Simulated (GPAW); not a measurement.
Records of electronic-structure calculations. Some values are withheld and marked by numbers in brackets.

```json
{"subject": "Screening of a field by 2H-NbSTe monolayer", "lattice_ang": [[3.5246, -0.0, 0.0], [-1.7623, 3.0524, 0.0], [0.0, 0.0, 19.3563]], "atoms": [["Te", 0.3333, 0.6667, 0.4133], ["Nb", 1.0, 0.0, 0.5143], ["S", 0.3333, 0.6667, 0.5867]], "method": "GPAW, PAW setups; slab in vacuum (and 2 further levels or steps)", "program": "GPAW 26.7.0", "settings_of_one_run": "mode pw, cutoff 400 eV, PBE, k mesh (9, 9), fermi-dirac smearing, smearing width 0.05 eV, nbands 160, dipole on, probe 5.8 Å, vac 8 Å", "cost": "10 runs, 13 min in all on 1 thread of Arm Neoverse V1, shared host (the runs of this entry)", "notes": "The relaxation of atoms and cell ran in a fully periodic cell without the dipole layer, so the atoms of this polar layer felt a small spurious field. The cell holds an odd number of electrons, so without spin polarisation it must come out metallic and without a moment, whatever its true state. The layer’s cell and atoms come from the relaxation; spin-orbit coupling and temperature are left out.", "results": {"work_function_upper_and_lower_face": "5.552 and 4.943 eV", "dipole_along_the_normal": "-0.0365 e Å", "induced_dipole_per_field": "[1]", "out_of_plane_polarisability_per_area_alpha_eps_0_a": "5.63 Å"}}
```

**Question.** What are the withheld values?

[1] induced dipole per field (2H-NbSTe monolayer): 0.335 e Å per V/Å. The field induces 0.335 e Å per V/Å, a polarisable thickness α/(ε0 A) of 5.63 Å beside 3.36 Å between the outermost nuclei. A perfect conductor would give the distance between its two image planes; a dielectric of thickness t gives t(1 - 1/ε).

[Logs are printed without paths, hosts, clocks, repeated set-up lines and the standing remarks that a program may print on its own settings, such as how far it seeks lower states.]

[Hosts, paths, dates, database ids (printed as entryN), source tags and the programs' standing remarks are cut or masked in the printed files.]
